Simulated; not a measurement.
# Re(0001) with 2 layers of random Re-Ta, 2x2: scattering by chemical disorder

Wanted: resistance against the alloy's length, first Re(0001) with 2 layers of random Re-Ta, 2x2.

Main program and level: unnamed code; plane-wave DFT, PBE, PAW files; ballistic transport by layer matching (Landauer), zero bias; PAW set soft_1.

Most raw output is cut from this account.

### 1. Starting point

The cell holds 48 atoms: 42 Re and 6 Ta. Cell: a = 5.522 Å, b = 5.522 Å, c = 26.749 Å, α = 90.0°, β = 90.0°, γ = 120.0°. It derives from Re. Regions: lead, 40 atoms (40 Re); scattering region, 8 atoms (6 Ta and 2 Re). The structure is stacked along c, and the current runs across the ab planes.

### 2. With 2 alloy layers

In 2 layers a share of 0.75 of the sites is given to Ta at random. The layers about the cell's end stay perfect and serve as the lead. Energies from -0.05 to 0.05 eV in steps of 0.05 eV are too few for the program's thermal sum, so it prints no conductance; for a metal the transmission near the Fermi level serves, at a fraction of the cost.

Contents of input.yaml:

```yaml
crystal:
  lattice:
    - [5.5216, 0.0, 0.0]
    - [-2.7608, 4.7818458695, 0.0]
    - [0.0, 0.0, 26.7492]
  atoms:
    - { symbol: Re, position: [0.1666666667, 0.3333333333, 0.0416666667] }
    - { symbol: Re, position: [0.1666666667, 0.8333333333, 0.0416666667] }
    - { symbol: Re, position: [0.6666666667, 0.3333333333, 0.0416666667] }
    - { symbol: Re, position: [0.6666666667, 0.8333333333, 0.0416666667] }
    - { symbol: Re, position: [0.3333333333, 0.1666666667, 0.125] }
    - { symbol: Re, position: [0.3333333333, 0.6666666667, 0.125] }
    - { symbol: Re, position: [0.8333333333, 0.1666666667, 0.125] }
    - { symbol: Re, position: [0.8333333333, 0.6666666667, 0.125] }
[... 36 atom lines left out ...]
    - { symbol: Re, position: [0.3333333333, 0.1666666667, 0.9583333333] }
    - { symbol: Re, position: [0.3333333333, 0.6666666667, 0.9583333333] }
    - { symbol: Re, position: [0.8333333333, 0.1666666667, 0.9583333333] }
    - { symbol: Re, position: [0.8333333333, 0.6666666667, 0.9583333333] }
kpoints:
  mp_grid: { grid: [5, 5, 1] }
hamiltonian:
  xc: pbe
  pseudopotentials: { kind: paw, paw: { folder: soft_1 } }
scf:
  occupations: { method: fermi_dirac, width: 0.1 }
output:
  transmission:
    leads: [[0, 8]]
    kmesh: [10, 10]
    e_range: [-0.05, 0.05]
    de: 0.05
  write_potential: true
  write_density: true
  volumetric_format: npy
```

Launch:

```sh
dft run input.yaml --threads 4 --pin off --max-ram 15360MiB --backend cpu --events-out ev --progress --plain --runs-dir out
```

It took 5.1 min on 4 threads of Arm Neoverse V2, shared host; peak memory 5.9 GiB.

This step gave:

```yaml
free_energy: -516104.5177 eV
energy_at_zero_smearing: -516103.8051 eV
fermi_energy: 23.99 eV
cell_area: 26.40 Å²
transmission_per_spin_nearest_the_fermi_level: 2.267
open_channels_per_spin_nearest_the_fermi_level: 5.38
step_of_the_lead_s_potential: 21.6 meV
```

Per spin. The transmission, zone mean by energy, zero at the Fermi level:

```tsv
energy (eV)	transmission, zone mean
-0.0500	2.21
0.0000	2.27
0.0500	2.22
```

Per spin. Table of open channels, zone mean, lead by energy, zero at the Fermi level:

```tsv
energy (eV)	open channels, zone mean, lead
-0.0500	5.26
0.0000	5.38
0.0500	5.08
```

Transmission over k1 and k2. At 0.0000 eV from the Fermi level.

Ten even steps from '_' (0.65) to '@' (6.11):
```
......____....______
::::::--::::__::____
::..--##%%##::__::__
..::--%%@@@@%%--....
....::##@@@@@@##::..
......--%%@@@@%%--::
::__::__::##%%##--..
::____::__::::--::::
..______....____....
....::::..__..::::..
```
Columns: k1 (b1) from -0.5 to 0.4; rows upwards: k2 (b2) from -0.5 to 0.4.

Open channels over k1 and k2. At 0.0000 eV from the Fermi level.

Ten even steps from '0' (3.0) to '9' (11.0):
```
1310131111
2111111211
2018881021
1118998111
1318989813
1111899811
2120188810
2112111111
1111131013
1122111221
```
Columns: k1 (b1) from -0.5 to 0.4; rows upwards: k2 (b2) from -0.5 to 0.4.

Over the solved energies the transmission per spin lies between 2.21 and 2.27, out of 5.24 channels of the lead on average (up to 5.38).

### 3. With 6 alloy layers

In 6 layers a share of 0.75 of the sites is given to Ta at random. A fresh draw is used; the growth of the resistance with length is what counts.

System of this step: Re(0001) with 6 layers of random Re-Ta, 2x2. The cell holds 64 atoms: 46 Re and 18 Ta. Its edges and angles: a = 5.522 Å, b = 5.522 Å, c = 35.666 Å, α = 90.0°, β = 90.0°, γ = 120.0°. It derives from Re. Regions: lead, 40 atoms (40 Re); scattering region, 24 atoms (6 Re and 18 Ta). The structure is stacked along c, and the current runs across the ab planes.

Contents of input.yaml:

```yaml
crystal:
  lattice:
    - [5.5216, 0.0, 0.0]
    - [-2.7608, 4.7818458695, 0.0]
    - [0.0, 0.0, 35.6656]
  atoms:
    - { symbol: Re, position: [0.1666666667, 0.3333333333, 0.03125] }
    - { symbol: Re, position: [0.1666666667, 0.8333333333, 0.03125] }
    - { symbol: Re, position: [0.6666666667, 0.3333333333, 0.03125] }
    - { symbol: Re, position: [0.6666666667, 0.8333333333, 0.03125] }
    - { symbol: Re, position: [0.3333333333, 0.1666666667, 0.09375] }
    - { symbol: Re, position: [0.3333333333, 0.6666666667, 0.09375] }
    - { symbol: Re, position: [0.8333333333, 0.1666666667, 0.09375] }
    - { symbol: Re, position: [0.8333333333, 0.6666666667, 0.09375] }
[... 52 atom lines left out ...]
    - { symbol: Re, position: [0.3333333333, 0.1666666667, 0.96875] }
    - { symbol: Re, position: [0.3333333333, 0.6666666667, 0.96875] }
    - { symbol: Re, position: [0.8333333333, 0.1666666667, 0.96875] }
    - { symbol: Re, position: [0.8333333333, 0.6666666667, 0.96875] }
kpoints:
  mp_grid: { grid: [5, 5, 1] }
hamiltonian:
  xc: pbe
  pseudopotentials: { kind: paw, paw: { folder: soft_1 } }
scf:
  occupations: { method: fermi_dirac, width: 0.1 }
output:
  transmission:
    leads: [[0, 8]]
    kmesh: [10, 10]
    e_range: [-0.05, 0.05]
    de: 0.05
  write_potential: true
  write_density: true
  volumetric_format: npy
```

It took 16 min on 4 threads; peak memory 10 GiB; 61 min of CPU time.

This step gave:

| Quantity | Value |
| --- | --- |
| free energy | -678768.8125 eV |
| energy at zero smearing | -678767.8087 eV |
| Fermi energy | 23.95 eV |
| transmission per spin nearest the Fermi level | 1.725 |
| step of the lead's potential | 4.1 meV |

Per spin. Table of transmission, zone mean by energy, zero at the Fermi level:

```tsv
energy (eV)	transmission, zone mean
-0.0500	1.76
0.0000	1.73
0.0500	1.70
```

Over the solved energies the transmission per spin lies between 1.70 and 1.76, out of 5.24 channels of the lead on average (up to 5.38).

### 4. With 10 alloy layers

In 10 layers a share of 0.75 of the sites is given to Ta at random. A fresh draw is used; the growth of the resistance with length is what counts.

System of this step: Re(0001) with 10 layers of random Re-Ta, 2x2. The cell holds 80 atoms: 50 Re and 30 Ta. Cell: a = 5.522 Å, b = 5.522 Å, c = 44.582 Å, α = 90.0°, β = 90.0°, γ = 120.0°. It derives from Re. Regions: lead, 40 atoms (40 Re); scattering region, 40 atoms (30 Ta and 10 Re). The structure is stacked along c, and the current runs across the ab planes.

Contents of input.yaml:

```yaml
crystal:
  lattice:
    - [5.5216, 0.0, 0.0]
    - [-2.7608, 4.7818458695, 0.0]
    - [0.0, 0.0, 44.582]
  atoms:
    - { symbol: Re, position: [0.1666666667, 0.3333333333, 0.025] }
    - { symbol: Re, position: [0.1666666667, 0.8333333333, 0.025] }
    - { symbol: Re, position: [0.6666666667, 0.3333333333, 0.025] }
    - { symbol: Re, position: [0.6666666667, 0.8333333333, 0.025] }
    - { symbol: Re, position: [0.3333333333, 0.1666666667, 0.075] }
    - { symbol: Re, position: [0.3333333333, 0.6666666667, 0.075] }
    - { symbol: Re, position: [0.8333333333, 0.1666666667, 0.075] }
    - { symbol: Re, position: [0.8333333333, 0.6666666667, 0.075] }
[... 68 atom lines left out ...]
    - { symbol: Re, position: [0.3333333333, 0.1666666667, 0.975] }
    - { symbol: Re, position: [0.3333333333, 0.6666666667, 0.975] }
    - { symbol: Re, position: [0.8333333333, 0.1666666667, 0.975] }
    - { symbol: Re, position: [0.8333333333, 0.6666666667, 0.975] }
kpoints:
  mp_grid: { grid: [5, 5, 1] }
hamiltonian:
  xc: pbe
  pseudopotentials: { kind: paw, paw: { folder: soft_1 } }
scf:
  occupations: { method: fermi_dirac, width: 0.1 }
output:
  transmission:
    leads: [[0, 8]]
    kmesh: [10, 10]
    e_range: [-0.05, 0.05]
    de: 0.05
  write_potential: true
  write_density: true
  volumetric_format: npy
```

Elapsed: 24 min, on 4 threads; peak memory 8.2 GiB; 90 min of CPU time.

Numbers from this step:

| Item | Value |
| --- | --- |
| free energy | -841432.7997 eV |
| energy at zero smearing | -841431.5016 eV |
| Fermi energy | 23.92 eV |
| transmission per spin nearest the Fermi level | 1.459 |
| step of the lead's potential | 26.6 meV |

Per spin. The transmission, zone mean by energy, zero at the Fermi level:

```tsv
energy (eV)	transmission, zone mean
-0.0500	1.41
0.0000	1.46
0.0500	1.32
```

Over the solved energies the transmission per spin lies between 1.32 and 1.46, out of 5.24 channels of the lead on average (up to 5.38). The log calls the step of a lead's potential too much.

### 5. The fit

This step: plane-wave DFT, PBE, PAW files; ballistic transport by layer matching (Landauer), zero bias; residual resistivity from the slope of the area resistance, atoms on the host's lattice; PAW set soft_1.

This step gave:

- resistivity: 51.14 µΩ cm
- intercept: 0.6448 fΩ m²
- scatter about the fit: 0.003948 fΩ m²

Resistance, by row:

```tsv
run	length (Å)	T	channels N	RA (fΩ m²)
n2	4.458	2.233	5.24	0.8756
n6	13.37	1.727	5.24	1.323
n10	22.29	1.398	5.24	1.788
```

Area resistance against length of the alloy:

```tsv
length of the alloy (Å)	area resistance (fΩ m²)
4.46	0.876
13.37	1.32
22.29	1.79
```

The area resistance goes from 0.88 to 1.8 fΩ m² between 4.5 and 22.3 Å, a slope of 51 µΩ cm.

By hand from the end points: (1.788 − 0.8756) fΩ m² / (22.29 − 4.46) Å = 51 µΩ cm, since 1 fΩ m² per Å is 1000 µΩ cm.

### 6. Outcome

| Property | Result |
| --- | --- |
| resistivity from the slope | 51.1 µΩ cm |
| area resistance over 4.46 Å | 0.876 fΩ m² |
| area resistance over 13.4 Å | 1.32 fΩ m² |
| area resistance over 22.3 Å | 1.79 fΩ m² |

In words: The slope gives 51 µΩ cm. The points scatter by 0.0039 fΩ m² about the line, with one random draw a length in a 2x2 cell, so the slope is a rough value. Read with a model of isotropic scattering on a spherical Fermi surface and the lead's 1.5×10¹⁵ S/m², this slope means a mean free path near 9.7 Å (a rough figure, since the alloy's own channel count differs); over these lengths the model's slope is within 3 % of its bulk resistivity. The atoms sit on the host's lattice, so scattering by size misfit is left out. With 75 % of Ta, whose own structure is another, this is a hypothetical phase. Spin-orbit coupling is left out, which matters for Re and Ta. A lead's potential steps by up to 27 meV from period to period, which the log calls too much, so longer leads could move the result.

[Logs are printed without paths, hosts, clocks, repeated set-up lines and the standing remarks that a program may print on its own settings, such as how far it seeks lower states.]

[Hosts, paths, dates, database ids (printed as entryN), source tags and the programs' standing remarks are cut or masked in the printed files.]
